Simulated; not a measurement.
**KSrH3 (model cell, started as cubic perovskite with Sr in the octahedra): phonon inputs changed**

Which inputs matter for the phonons of KSrH3 (model cell, started as cubic perovskite with Sr in the octahedra), and which break the run?

Main program and level: unnamed code; DFT PBEsol, scalar-relativistic, plane waves, PAW; PAW set soft_1.

Most raw output is cut from this account.

The structure was built from a prototype and need not be the compound's stable phase.

### Step 1. Starting point

Symmetry: Pm-3m, No. 221, cubic system. The conventional cell has a = 4.721 Å, b = 4.721 Å, c = 4.721 Å, α = 90.00°, β = 90.00°, γ = 90.00°. Nearest to K lie 12 H at 3.34 Å. Sr has 6 H at 2.36 Å nearest. Nearest to H lie 2 Sr at 2.36 Å. Farther neighbours are not listed.

### Step 2. Linear response at the zone centre

The cell comes from relaxations at this level that are not shown. The zone centre comes first: it holds the modes that light can see, as far as symmetry allows. The response to a homogeneous field gives the Born charges and the dielectric tensor.

Input file input.yaml:

```yaml
crystal:
  lattice:
    - [4.7212170871, 0.0, 0.0]
    - [0.0, 4.7212170871, 0.0]
    - [0.0, 0.0, 4.7212170871]
  atoms:
    - { symbol: K, position: [0.0, 0.0, 0.0] }
    - { symbol: Sr, position: [0.5, 0.5, 0.5] }
    - { symbol: H, position: [0.5, 0.5, 0.0] }
    - { symbol: H, position: [0.5, 0.0, 0.5] }
    - { symbol: H, position: [0.0, 0.5, 0.5] }
kpoints:
  mp_grid: { grid: [4, 4, 4] }
hamiltonian:
  xc: pbesol
  pseudopotentials: { kind: paw, paw: { folder: soft_1 }, xc_functional: pbe }
scf:
  occupations: { method: fixed }
output:
  eigenvalues: true
phonons:
  method: dfpt
  dielectric: true
  rigid_motions: translations
```

Command:

```sh
$ dft run input.yaml --threads 4 --pin off --max-ram 16384MiB --backend cpu --events-out ev --progress --plain --runs-dir out
```

The job ended after 12 s (4 threads of Arm Neoverse V1, shared host; peak memory 0.53 GiB; 42 s of CPU time).

A gap read on the k-mesh alone can miss the band edges.

Numbers from this step:

```
gap on the k-mesh                                       : 2.524 eV
volume per atom                                         : 21.05 Å³
sum-rule residual before enforcement                    : 2.02e-4 eV/Å²
miss of the charge sum rule                             : 0.003437 e
estimated error of the dielectric tensor                : 0.007736
estimated error of the Born charges                     : 0.01212 e
point group                                             : m-3m
highest optical mode at the zone centre (no LO-TO term) : 1149 cm⁻¹
lowest optical zone-centre mode                         : -178.4 cm⁻¹
mean high-frequency dielectric constant                 : 3.149
largest Born charge (third of the trace)                : 1.723 e
top of the zone-centre spectrum with the field          : 1229 cm⁻¹
```

Without the LO-TO term. Patterns of degenerate modes are one choice out of their space. Modes at Γ, with each element's share of the kinetic energy (negative means imaginary):

```tsv
mode	frequency (cm⁻¹)	symmetry	K %	Sr %	H %
1	-178.4	T2u	0	0	100
2	-178.4	T2u	0	0	100
3	-178.4	T2u	0	0	100
4	-116.2	T1u	52	15	33
5	-116.2	T1u	52	15	33
6	-116.2	T1u	52	15	33
7	0.0	acoustic	30	68	2
8	0.0	acoustic	30	68	2
9	0.0	acoustic	30	68	2
10	218.0	T1u	18	17	65
11	218.0	T1u	18	17	65
12	218.0	T1u	18	17	65
13	1148.8	T1u	0	1	99
14	1148.8	T1u	0	1	99
15	1148.8	T1u	0	1	99
```

Displacements in mode 1 (-178.4 cm⁻¹), the largest set to 1:
```
K1   0.00  0.00  0.00
Sr2  0.00  0.00  0.00
H3   0.04  0.15  0.00
H4  -0.04  0.00 -1.00
H5   0.00 -0.15  1.00
```

Displacements in mode 12 (218.0 cm⁻¹), the largest set to 1:
```
K1  -0.05 -0.03  0.12
Sr2  0.03  0.02 -0.08
H3  -0.38 -0.28  0.02
H4  -0.38  0.00  1.00
H5  -0.01 -0.28  1.00
```

Before it was imposed, the acoustic sum rule was missed by 2.0e-4 eV/Å² and the charge sum rule by 0.0034 e. Small misses are needed for a sound result but don't prove that mesh and cutoff are converged. The lowest optical mode is imaginary, 178.4i cm⁻¹, so the energy falls along it.

### Step 3. The dispersion

Stability and thermal properties need the whole zone. Linear response on a 2×2×2 q mesh gives force constants as far as a supercell of that size would, and the tensors from the zone-centre run are typed in so that the long-range dipole term is interpolated apart.

input.yaml, the sections that differ from step 2:

```yaml
phonons:
  method: dfpt
  qmesh: [2, 2, 2]
  temperatures: { t_max: 1000, t_step: 50 }
  qpath:
    path:
      - [[0.0, 0.0, 0.0], [0.0, 0.5, 0.0], [0.5, 0.5, 0.0], [0.0, 0.0, 0.0], [0.5, 0.5, 0.5], [0.0, 0.5, 0.0]]
      - [[0.5, 0.5, 0.5], [0.5, 0.5, 0.0]]
    npoints: 10
  non_analytic_term:
    high_frequency_dielectric_tensor: [[3.1492, 0.0, 0.0], [0.0, 3.1492, 0.0], [0.0, 0.0, 3.1492]]
    born_effective_charges:
      - { species: K, tensor: [[1.1875, 0.0, 0.0], [0.0, 1.1875, 0.0], [0.0, 0.0, 1.1875]] }
      - { species: Sr, tensor: [[1.7231, 0.0, 0.0], [0.0, 1.7231, 0.0], [0.0, 0.0, 1.7231]] }
      - { species: H, tensor: [[-0.9111, 0.0, 0.0], [0.0, -0.9111, 0.0], [0.0, 0.0, -1.0884]] }
      - { species: H, tensor: [[-0.9111, 0.0, 0.0], [0.0, -1.0884, 0.0], [0.0, 0.0, -0.9111]] }
      - { species: H, tensor: [[-1.0884, 0.0, 0.0], [0.0, -0.9111, 0.0], [0.0, 0.0, -0.9111]] }
    source: "zone-centre run at this cell"
# crystal, kpoints, hamiltonian, scf, output: as in step 2
```

It took 28 s on 4 threads; peak memory 0.52 GiB; 1.7 min of CPU time.

This step gave:

```
sum-rule residual before enforcement                    : 1.88e-4 eV/Å²
lowest frequency on the path                            : -353.8 cm⁻¹
highest frequency on the path or at a solved wavevector : 1303 cm⁻¹
lowest mode on the q mesh (acoustic modes at Γ apart)   : -353.8 cm⁻¹
```

Frequencies (cm⁻¹) solved at each irreducible wavevector; negative means imaginary. Frequencies by wavevector, by row:

```tsv
q in reciprocal lattice units	star	mode 1	mode 2	mode 3	mode 4	mode 13	mode 14	mode 15
0 0 0	1	-178.4	-178.4	-178.4	-116.2	1149	1149	1149
0 0 -0.5	3	-109.3	-109.3	-55.6	-55.6	1148	1148	1264
0 -0.5 -0.5	3	-345.5	-96.9	-96.9	41.4	1147	1189	1287
-0.5 -0.5 -0.5	1	-353.8	-353.8	-353.8	-52	1189	1189	1303
```

Symmetry leaves 4 wavevectors to solve. The lowest mode among them, the acoustic zeros apart, lies at q = (-0.5, -0.5, -0.5) and is imaginary, 353.8i cm⁻¹, so the energy falls along it.

### Step 4. Test: finite displacements in the unit cell alone

The change under test: finite displacements in the unit cell alone. Against the base run the input also has no typed dielectric and Born tensors and a cap on SCF iterations.

This step: DFT PBEsol, scalar-relativistic, plane waves, PAW.

input.yaml, the sections that differ from step 3:

```yaml
scf:
  occupations: { method: fixed }
  max_iter: 100
phonons:
  method: fd
# crystal, kpoints, hamiltonian, output: as in step 3
```

The job ended after 0.03 s (4 threads; peak memory 0.033 GiB).

The program refused the input before any cycle.

The program's message: “Error: invalid value for `phonons.supercell`: required by the finite-displacement method on a deck with neither qmesh nor qpoints — the diagonal repeat sets the real-space truncation of the force cons …”

The fault put into the input: finite displacements without a supercell.

### Step 5. Test: Methfessel-Paxton smearing 0.05 eV

The change under test: Methfessel-Paxton smearing 0.05 eV. Smearing changes how the states near the Fermi level or the gap screen a displacement. Against the base run the input also has no typed dielectric and Born tensors.

This step: DFT PBEsol, scalar-relativistic, plane waves, PAW; PAW set soft_1.

input.yaml, the sections that differ from step 4:

```yaml
scf:
  occupations: { method: methfessel_paxton, width: 0.05 }
phonons:
  method: dfpt
  qmesh: [2, 2, 2]
  temperatures: { t_max: 1000, t_step: 50 }
  qpath:
    path:
      - [[0.0, 0.0, 0.0], [0.0, 0.5, 0.0], [0.5, 0.5, 0.0], [0.0, 0.0, 0.0], [0.5, 0.5, 0.5], [0.0, 0.5, 0.0]]
      - [[0.5, 0.5, 0.5], [0.5, 0.5, 0.0]]
    npoints: 10
# crystal, kpoints, hamiltonian, output: as in step 4
```

Wall time 36 s (4 threads); peak memory 0.52 GiB; 2 min of CPU time.

This step gave:

| Quantity | Value |
| --- | --- |
| sum-rule residual before enforcement | 2.09e-4 eV/Å² |
| miss of the charge sum rule | 5.38e-5 e |
| mean high-frequency dielectric constant | 3.133 |
| largest Born charge (third of the trace) | 1.730 e |
| top of the zone-centre spectrum with the field | 1230 cm⁻¹ |

Frequencies (cm⁻¹) solved at each irreducible wavevector; negative means imaginary. Frequencies by wavevector, by row:

(Unchanged from step 3.)

Without the LO-TO term. Patterns of degenerate modes are one choice out of their space. Modes at Γ, with each element's share of the kinetic energy (negative means imaginary):

(Unchanged from step 2.)

With Methfessel-Paxton smearing 0.05 eV the modes on the same q mesh, paired by rank, move by less than 0.1 cm⁻¹. The gap is many times the width, so the smearing changes the occupations by next to nothing.

### Step 6. Results

- highest optical mode at the zone centre (no LO-TO term), base: 1149 cm⁻¹
- lowest optical zone-centre mode, base: -178 cm⁻¹
- highest optical mode at the zone centre (no LO-TO term), Methfessel-Paxton smearing 0.05 eV: 1149 cm⁻¹
- lowest optical zone-centre mode, Methfessel-Paxton smearing 0.05 eV: -178 cm⁻¹

**Reading.** With finite displacements in the unit cell alone the run was refused at the start: finite displacements without a supercell. With Methfessel-Paxton smearing 0.05 eV the modes on the same q mesh, paired by rank, move by less than 0.1 cm⁻¹. The gap is many times the width, so the smearing changes the occupations by next to nothing. The base run itself has imaginary modes: it ran to its end, but the structure is not a minimum. The PAW files were made for PBE and serve the other functionals too. The starting cell was built on a prototype and not taken from a measurement, so the phase need not exist. These are harmonic frequencies at zero temperature: anharmonic shifts, linewidths and thermal expansion are left out.

[Logs are printed without paths, hosts, clocks, repeated set-up lines and the standing remarks that a program may print on its own settings, such as how far it seeks lower states.]

[Hosts, paths, dates, database ids (printed as entryN), source tags and the programs' standing remarks are cut or masked in the printed files.]
